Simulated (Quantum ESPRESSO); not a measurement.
**MnSb: orders under volume**

How does volume change the magnetic state of MnSb?

Method: LDA; plane waves with GBRV 1.5 LDA potentials, no spin-orbit coupling, in Quantum ESPRESSO 7.5.

## Step 1: The starting structure

Symmetry: P6_3/mmc, No. 194, hexagonal system. The conventional cell has a = 4.128 Å, b = 4.128 Å, c = 5.789 Å, α = 90.00°, β = 90.00°, γ = 120.00°. Nearest to Mn lie 6 Sb at 2.79 Å and 2 Mn at 2.89 Å. Nearest to Sb lie 6 Mn at 2.79 Å. Farther neighbours are not listed.

The lattice constants were typed from memory of published values and not checked against a source.

## Step 2: Volume 0.88, ferro ++

All lengths scale alike; the factor is that of the volume. Atoms keep their fractional places. Seeded atoms are those given a starting moment.

Contents of pw.in:

```
&CONTROL
  calculation = 'scf'
  prefix = 'pwscf'
  outdir = './tmp'
  pseudo_dir = './pseudo'
  disk_io = 'nowf'
  tprnfor = .true.
  tstress = .true.
/
&SYSTEM
  ibrav = 0
  celldm(1) = 8
  nat = 4
  ntyp = 2
  ecutwfc = 40
  ecutrho = 280
  nbnd = 43
  occupations = 'smearing'
  smearing = 'fd'
  degauss = 0.00367493
  nspin = 2
  starting_magnetization(1) = 0.2333
  starting_magnetization(2) = 0
/
&ELECTRONS
  conv_thr = 8d-09
  electron_maxstep = 150
  mixing_beta = 0.3
/
ATOMIC_SPECIES
Mn     54.9380 mn_lda_v1.5.uspp.F.UPF
Sb    121.7600 sb_lda_v1.4.uspp.F.UPF
CELL_PARAMETERS alat
   0.9344214358834    0.0000000000000    0.0000000000000
  -0.4672107179429    0.8092327314616    0.0000000000000
   0.0000000000000    0.0000000000000    1.3104083557008
ATOMIC_POSITIONS crystal
Mn      0.0000000000    0.0000000000    0.0000000000
Mn      0.0000000000    0.0000000000    0.5000000000
Sb      0.3333333300    0.6666666700    0.2500000000
Sb      0.6666666700    0.3333333300    0.7500000000
K_POINTS automatic
8 8 8 0 0 0
```

The run is started by

```sh
$ OMP_NUM_THREADS=1 mpirun -n 4 pw.x -nk 4 -in pw.in > pw.out
```

What it wrote:

```text
Program PWSCF v.7.5 starts

     Message from routine setup:
     using ibrav=0 with symmetry is DISCOURAGED, use correct ibrav instead

     K-points division:     npool     =       4
     Subspace diagonalization in iterative solution of the eigenvalue problem:

     bravais-lattice index     =            0
     lattice parameter (alat)  =       8.0000  a.u.
     unit-cell volume          =     507.3327 (a.u.)^3
     number of atoms/cell      =            4
     number of atomic types    =            2
     number of electrons       =        60.00
     number of Kohn-Sham states=           43
     kinetic-energy cutoff     =      40.0000  Ry
     charge density cutoff     =     280.0000  Ry
     scf convergence threshold =      8.0E-09
     mixing beta               =       0.3000
     number of iterations used =            8  plain     mixing
     Exchange-correlation=  SLA  PZ   NOGX NOGC
                           (   1   1   0   0   0   0   0)

     celldm(1)=   8.000000  celldm(2)=   0.000000  celldm(3)=   0.000000
     celldm(4)=   0.000000  celldm(5)=   0.000000  celldm(6)=   0.000000

     crystal axes: (cart. coord. in units of alat)
               a(1) = (   0.934421   0.000000   0.000000 )
               a(2) = (  -0.467211   0.809233   0.000000 )
               a(3) = (   0.000000   0.000000   1.310408 )

     reciprocal axes: (cart. coord. in units 2 pi/alat)
               b(1) = (  1.070181  0.617869 -0.000000 )
               b(2) = (  0.000000  1.235738  0.000000 )
               b(3) = (  0.000000 -0.000000  0.763121 )

     PseudoPot. # 1 for Mn read from file:
     mn_lda_v1.5.uspp.F.UPF
     Pseudo is Ultrasoft + core correction, Zval = 15.0

     PseudoPot. # 2 for Sb read from file:
     sb_lda_v1.4.uspp.F.UPF
     Pseudo is Ultrasoft + core correction, Zval = 15.0

     atomic species   valence    mass     pseudopotential
     Mn               15.00    54.93800     Mn( 1.00)
     Sb               15.00   121.76000     Sb( 1.00)

     Starting magnetic structure
     atomic species   magnetization
     Mn              0.233
     Sb              0.000

     24 Sym. Ops., with inversion, found (12 have fractional translation)

   Cartesian axes

     site n.     atom                  positions (alat units)
         1        Mn     tau(   1) = (   0.0000000   0.0000000   0.0000000  )
         2        Mn     tau(   2) = (   0.0000000   0.0000000   0.6552042  )
         3        Sb     tau(   3) = (  -0.0000000   0.5394885   0.3276021  )
         4        Sb     tau(   4) = (   0.4672107   0.2697442   0.9828063  )

     number of k points=    50  Fermi-Dirac smearing, width (Ry)=  0.0037
                       cart. coord. in units 2pi/alat
        k(    1) = (   0.0000000   0.0000000   0.0000000), wk =   0.0019531
        k(    2) = (   0.0000000   0.0000000   0.0953901), wk =   0.0039062
        k(    3) = (   0.0000000   0.0000000   0.1907802), wk =   0.0039062
        k(    4) = (   0.0000000   0.0000000   0.2861703), wk =   0.0039062
        k(    5) = (   0.0000000   0.0000000  -0.3815604), wk =   0.0019531
        [... 45 further k-points ...]

     Dense  grid:    40183 G-vectors     FFT dimensions: (  40,  40,  60)

     Smooth grid:    17251 G-vectors     FFT dimensions: (  32,  32,  48)

     Check: negative core charge=   -0.000032
     Generating pointlists ...
     new r_m :   0.2604 (alat units)  2.0828 (a.u.) for type    1
     new r_m :   0.2604 (alat units)  2.0828 (a.u.) for type    2

     Initial potential from superposition of free atoms

     starting charge      56.9998, renormalised to      60.0000
     Starting wfcs are   44 randomized atomic wfcs

     Self-consistent Calculation

     iteration #  1     ecut=    40.00 Ry     beta= 0.30
     Davidson diagonalization with overlap
     ethr =  1.00E-02,  avg # of iterations =  5.8

     total energy              =    -789.12643074 Ry
     estimated scf accuracy    <       9.61385287 Ry

     total magnetization       =     3.96 Bohr mag/cell
     absolute magnetization    =     4.21 Bohr mag/cell

     iteration #  2     ecut=    40.00 Ry     beta= 0.30
     Davidson diagonalization with overlap
     ethr =  1.00E-02,  avg # of iterations =  3.1

     total energy              =    -790.15223442 Ry
     estimated scf accuracy    <       9.82101024 Ry

     total magnetization       =     2.56 Bohr mag/cell
     absolute magnetization    =     3.19 Bohr mag/cell

     [... further iterations left out ...]

     iteration # 12     ecut=    40.00 Ry     beta= 0.30
     Davidson diagonalization with overlap
     ethr =  6.80E-10,  avg # of iterations =  1.5

     total energy              =    -791.49520080 Ry
     estimated scf accuracy    <       0.00000006 Ry

     total magnetization       =     5.45 Bohr mag/cell
     absolute magnetization    =     6.00 Bohr mag/cell

     iteration # 13     ecut=    40.00 Ry     beta= 0.30
     Davidson diagonalization with overlap
     ethr =  9.24E-11,  avg # of iterations =  2.0

     Magnetic moment per site  (integrated on atomic sphere of radius R)
     atom   1 (R=0.260)  charge= 13.6866  magn=  2.7287
     atom   2 (R=0.260)  charge= 13.6866  magn=  2.7287
     atom   3 (R=0.260)  charge= 12.2308  magn= -0.0781
     atom   4 (R=0.260)  charge= 12.2308  magn= -0.0781

     End of self-consistent calculation

     Number of k-points >= 100: set verbosity='high' to print the bands.

     the Fermi energy is    14.0207 ev

!    total energy              =    -791.49520081 Ry
     estimated scf accuracy    <          1.2E-09 Ry
     smearing contrib. (-TS)   =      -0.00203845 Ry
     internal energy E=F+TS    =    -791.49316236 Ry

     The total energy is F=E-TS. E is the sum of the following terms:
     one-electron contribution =    -364.33413133 Ry
     hartree contribution      =     215.85272389 Ry
     xc contribution           =    -139.62379579 Ry
     ewald contribution        =    -503.38795913 Ry

     total magnetization       =     5.45 Bohr mag/cell
     absolute magnetization    =     6.00 Bohr mag/cell

     convergence has been achieved in  13 iterations

     Forces acting on atoms (cartesian axes, Ry/au):

     atom    1 type  1   force =     0.00000000    0.00000000    0.00000000
     atom    2 type  1   force =     0.00000000   -0.00000000    0.00000000
     atom    3 type  2   force =    -0.00000000    0.00000000    0.00000000
     atom    4 type  2   force =     0.00000000   -0.00000000   -0.00000000

     Total force =     0.000000     Total SCF correction =     0.000000

     Computing stress (Cartesian axis) and pressure

          total   stress  (Ry/bohr**3)                   (kbar)     P=      -44.51
  -0.00025991  -0.00000000   0.00000000          -38.23       -0.00        0.00
  -0.00000000  -0.00025991   0.00000000           -0.00      -38.23        0.00
   0.00000000   0.00000000  -0.00038793            0.00        0.00      -57.07

=------------------------------------------------------------------------------=
   JOB DONE.
=------------------------------------------------------------------------------=
```

It took 54 s on 4 MPI ranks of Intel Xeon at 2.70GHz, shared host; peak memory 0.58 GiB.

Spin moment in the atom's sphere by atom:

```tsv
atom	spin moment in the atom's sphere (μB)
Mn1	2.73
Mn2	2.73
Sb3	-0.08
Sb4	-0.08
```

Read from the output:

| Quantity | Value |
| --- | --- |
| smearing term TS | 0.02773 eV |
| pressure | -4.451 GPa |
| magnetization | 5.445 μB |
| absolute magnetization | 6.004 μB |
| final state | ferromagnetic |

## Step 3: Volume 0.88, antiferro +-

Edit pw.in of step 2 so:

```diff
@@ -13,6 +13,6 @@
   nat = 4
-  ntyp = 2
+  ntyp = 3
   ecutwfc = 40
   ecutrho = 280
-  nbnd = 43
+  nbnd = 39
   occupations = 'smearing'
@@ -22,3 +22,4 @@
   starting_magnetization(1) = 0.2333
-  starting_magnetization(2) = 0
+  starting_magnetization(2) = -0.2333
+  starting_magnetization(3) = 0
 /
@@ -30,3 +31,4 @@
 ATOMIC_SPECIES
-Mn     54.9380 mn_lda_v1.5.uspp.F.UPF
+Mn1    54.9380 mn_lda_v1.5.uspp.F.UPF
+Mn2    54.9380 mn_lda_v1.5.uspp.F.UPF
 Sb    121.7600 sb_lda_v1.4.uspp.F.UPF
@@ -37,4 +39,4 @@
 ATOMIC_POSITIONS crystal
-Mn      0.0000000000    0.0000000000    0.0000000000
-Mn      0.0000000000    0.0000000000    0.5000000000
+Mn1     0.0000000000    0.0000000000    0.0000000000
+Mn2     0.0000000000    0.0000000000    0.5000000000
 Sb      0.3333333300    0.6666666700    0.2500000000
```

What it wrote:

```text
     [... lines left out ...]
Program PWSCF v.7.5 starts
     [... lines left out ...]
     number of atoms/cell      =            4
     [... lines left out ...]
     number of electrons       =        60.00
     number of Kohn-Sham states=           39
     kinetic-energy cutoff     =      40.0000  Ry
     charge density cutoff     =     280.0000  Ry
     scf convergence threshold =      8.0E-09
     [... lines left out ...]
     12 Sym. Ops., with inversion, found
     [... lines left out ...]
     number of k points=    65  Fermi-Dirac smearing, width (Ry)=  0.0037
     [... lines left out ...]
     iteration # 15     ecut=    40.00 Ry     beta= 0.30
     [... lines left out ...]
     Magnetic moment per site  (integrated on atomic sphere of radius R)
     atom   1 (R=0.260)  charge= 13.6909  magn=  2.6011
     atom   2 (R=0.260)  charge= 13.6909  magn= -2.6003
     atom   3 (R=0.260)  charge= 12.2277  magn=  0.0000
     atom   4 (R=0.260)  charge= 12.2277  magn=  0.0000
     [... lines left out ...]
     the Fermi energy is    13.9498 ev
!    total energy              =    -791.48197108 Ry
     estimated scf accuracy    <          2.6E-09 Ry
     smearing contrib. (-TS)   =      -0.00334217 Ry
     [... lines left out ...]
     total magnetization       =     0.00 Bohr mag/cell
     absolute magnetization    =     5.67 Bohr mag/cell
     convergence has been achieved in  15 iterations
     [... lines left out ...]
     Total force =     0.000011     Total SCF correction =     0.000002
     [... lines left out ...]
          total   stress  (Ry/bohr**3)                   (kbar)     P=      -49.87
     [... lines left out ...]
```

It took 69 s on 4 MPI ranks; peak memory 0.61 GiB; 4.6 min of CPU time.

Spin moment in the atom's sphere by atom:

```tsv
atom	spin moment in the atom's sphere (μB)
Mn1	2.60
Mn2	-2.60
Sb3	0.00
Sb4	0.00
```

Numbers from this step:

| Item | Value |
| --- | --- |
| smearing term TS | 0.04547 eV |
| pressure | -4.987 GPa |
| magnetization | 0 μB |
| absolute magnetization | 5.666 μB |
| final state | antiferromagnetic |

## Step 4: Volume 0.88, no spin polarisation

Edit pw.in of step 3 so:

```diff
@@ -13,3 +13,3 @@
   nat = 4
-  ntyp = 3
+  ntyp = 2
   ecutwfc = 40
@@ -20,6 +20,2 @@
   degauss = 0.00367493
-  nspin = 2
-  starting_magnetization(1) = 0.2333
-  starting_magnetization(2) = -0.2333
-  starting_magnetization(3) = 0
 /
@@ -31,4 +27,3 @@
 ATOMIC_SPECIES
-Mn1    54.9380 mn_lda_v1.5.uspp.F.UPF
-Mn2    54.9380 mn_lda_v1.5.uspp.F.UPF
+Mn     54.9380 mn_lda_v1.5.uspp.F.UPF
 Sb    121.7600 sb_lda_v1.4.uspp.F.UPF
@@ -39,4 +34,4 @@
 ATOMIC_POSITIONS crystal
-Mn1     0.0000000000    0.0000000000    0.0000000000
-Mn2     0.0000000000    0.0000000000    0.5000000000
+Mn      0.0000000000    0.0000000000    0.0000000000
+Mn      0.0000000000    0.0000000000    0.5000000000
 Sb      0.3333333300    0.6666666700    0.2500000000
```

What it wrote:

```text
     [... lines left out ...]
Program PWSCF v.7.5 starts
     [... lines left out ...]
     number of atoms/cell      =            4
     [... lines left out ...]
     number of electrons       =        60.00
     number of Kohn-Sham states=           39
     kinetic-energy cutoff     =      40.0000  Ry
     charge density cutoff     =     280.0000  Ry
     scf convergence threshold =      8.0E-09
     [... lines left out ...]
     24 Sym. Ops., with inversion, found (12 have fractional translation)
     [... lines left out ...]
     number of k points=    50  Fermi-Dirac smearing, width (Ry)=  0.0037
     [... lines left out ...]
     iteration # 12     ecut=    40.00 Ry     beta= 0.30
     [... lines left out ...]
     the Fermi energy is    13.5744 ev
!    total energy              =    -791.43504103 Ry
     estimated scf accuracy    <          4.5E-09 Ry
     smearing contrib. (-TS)   =      -0.00575992 Ry
     [... lines left out ...]
     convergence has been achieved in  12 iterations
     [... lines left out ...]
     Total force =     0.000000     Total SCF correction =     0.000000
     [... lines left out ...]
          total   stress  (Ry/bohr**3)                   (kbar)     P=     -146.05
     [... lines left out ...]
```

Elapsed: 26 s, on 4 MPI ranks; peak memory 0.46 GiB; 1.7 min of CPU time.

This step gave:

- smearing term TS: 0.07837 eV
- pressure: -14.61 GPa
- final state: non-magnetic (no spin polarisation)

## Step 5: Volume 1.12, ferro ++

Edit pw.in of step 4 so:

```diff
@@ -16,3 +16,3 @@
   ecutrho = 280
-  nbnd = 39
+  nbnd = 43
   occupations = 'smearing'
@@ -20,2 +20,5 @@
   degauss = 0.00367493
+  nspin = 2
+  starting_magnetization(1) = 0.2333
+  starting_magnetization(2) = 0
 /
@@ -30,5 +33,5 @@
 CELL_PARAMETERS alat
-   0.9344214358834    0.0000000000000    0.0000000000000
-  -0.4672107179429    0.8092327314616    0.0000000000000
-   0.0000000000000    0.0000000000000    1.3104083557008
+   1.0126388292437    0.0000000000000    0.0000000000000
+  -0.5063194146207    0.8769709836533    0.0000000000000
+   0.0000000000000    0.0000000000000    1.4200983969201
 ATOMIC_POSITIONS crystal
```

What it wrote:

```text
     [... lines left out ...]
Program PWSCF v.7.5 starts
     [... lines left out ...]
     number of atoms/cell      =            4
     [... lines left out ...]
     number of electrons       =        60.00
     number of Kohn-Sham states=           43
     kinetic-energy cutoff     =      40.0000  Ry
     charge density cutoff     =     280.0000  Ry
     scf convergence threshold =      8.0E-09
     [... lines left out ...]
     24 Sym. Ops., with inversion, found (12 have fractional translation)
     [... lines left out ...]
     number of k points=    50  Fermi-Dirac smearing, width (Ry)=  0.0037
     [... lines left out ...]
     iteration # 14     ecut=    40.00 Ry     beta= 0.30
     [... lines left out ...]
     Magnetic moment per site  (integrated on atomic sphere of radius R)
     atom   1 (R=0.282)  charge= 13.7716  magn=  3.6293
     atom   2 (R=0.282)  charge= 13.7716  magn=  3.6293
     atom   3 (R=0.282)  charge= 12.6840  magn= -0.1276
     atom   4 (R=0.282)  charge= 12.6840  magn= -0.1276
     [... lines left out ...]
     the Fermi energy is    10.1523 ev
!    total energy              =    -791.40412429 Ry
     estimated scf accuracy    <          1.4E-09 Ry
     smearing contrib. (-TS)   =      -0.00154534 Ry
     [... lines left out ...]
     total magnetization       =     7.11 Bohr mag/cell
     absolute magnetization    =     7.92 Bohr mag/cell
     convergence has been achieved in  14 iterations
     [... lines left out ...]
     Total force =     0.000000     Total SCF correction =     0.000000
     [... lines left out ...]
          total   stress  (Ry/bohr**3)                   (kbar)     P=     -129.16
     [... lines left out ...]
```

Wall time 88 s (4 MPI ranks); peak memory 0.67 GiB.

Numbers from this step:

| Item | Value |
| --- | --- |
| smearing term TS | 0.02103 eV |
| pressure | -12.92 GPa |
| magnetization | 7.109 μB |
| absolute magnetization | 7.921 μB |
| final state | ferromagnetic |
| largest moment | 3.629 μB |

## Step 6: Trends

The runs not shown differ from these in the moved quantity alone.

States, by row:

```tsv
volume	ferro ++	antiferro +-	no spin polarisation
0.88	ferromagnetic	antiferromagnetic	non-magnetic
0.91	ferromagnetic	antiferromagnetic	non-magnetic
0.94	ferromagnetic	antiferromagnetic	non-magnetic
0.97	ferromagnetic	antiferromagnetic	non-magnetic
1	ferromagnetic	antiferromagnetic	non-magnetic
1.03	ferromagnetic	antiferromagnetic	non-magnetic
1.06	ferromagnetic	antiferromagnetic	non-magnetic
1.09	ferromagnetic	antiferromagnetic	non-magnetic
1.12	ferromagnetic	antiferromagnetic	non-magnetic
```

Largest site moment against volume:

```tsv
volume (factor)	ferro ++ (μB)	antiferro +- (μB)
0.8800	2.73	2.60
0.9100	2.90	2.78
0.9400	3.03	2.94
0.9700	3.17	3.08
1.0000	3.28	3.21
1.0300	3.38	3.32
1.0600	3.46	3.42
1.0900	3.55	3.51
1.1200	3.63	3.59
```

Table of energy less that of the parallel start by volume; values in meV a seeded atom:

```tsv
volume (factor)	antiferro +-	no spin polarisation
0.8800	90.0	409
0.9100	94.3	493
0.9400	97.8	581
0.9700	101	672
1.0000	106	765
1.0300	109	859
1.0600	112	952
1.0900	114	1043
1.1200	116	1134
```

The energy over the lowest by volume; values in meV an atom:

```tsv
volume (factor)	ferro ++	antiferro +-	no spin polarisation
0.8800	0	45.0	205
0.9100	21.4	68.6	268
0.9400	49.9	98.8	340
0.9700	84.0	135	420
1.0000	122	175	505
1.0300	164	219	594
1.0600	210	266	686
1.0900	259	316	781
1.1200	310	368	877
```

## Step 7: Results

| Item | Value |
| --- | --- |
| moment, parallel start | 2.73 to 3.63 μB |
| states met from these starts | antiferromagnetic and ferromagnetic |

The moment of the parallel start goes from 2.73 μB at 0.88 to 3.63 μB at 1.12. The net moment of the cell goes from 5.45 to 7.11 μB. The radius of the spheres follows the nearest distance, so part of the change of the site moments is the spheres'. The largest moment of the start antiferro +- lies between 2.60 and 3.59 μB. The start antiferro +- lies over the parallel one at every finished point, by 90.0 to 116 meV a seeded atom.

[Logs and program files are shortened in this print: banners, set-up blocks, solver, clock and traceback lines can be left out without a mark of their own.]

[Logs are printed without paths, hosts, clocks, repeated set-up lines and the standing remarks that a program may print on its own settings, such as how far it seeks lower states.]

[Hosts, paths, dates, database ids (printed as entryN), source tags and the programs' standing remarks are cut or masked in the printed files.]

[Where a cell is said to come from a database of computed structures, the database is the Materials Project.]
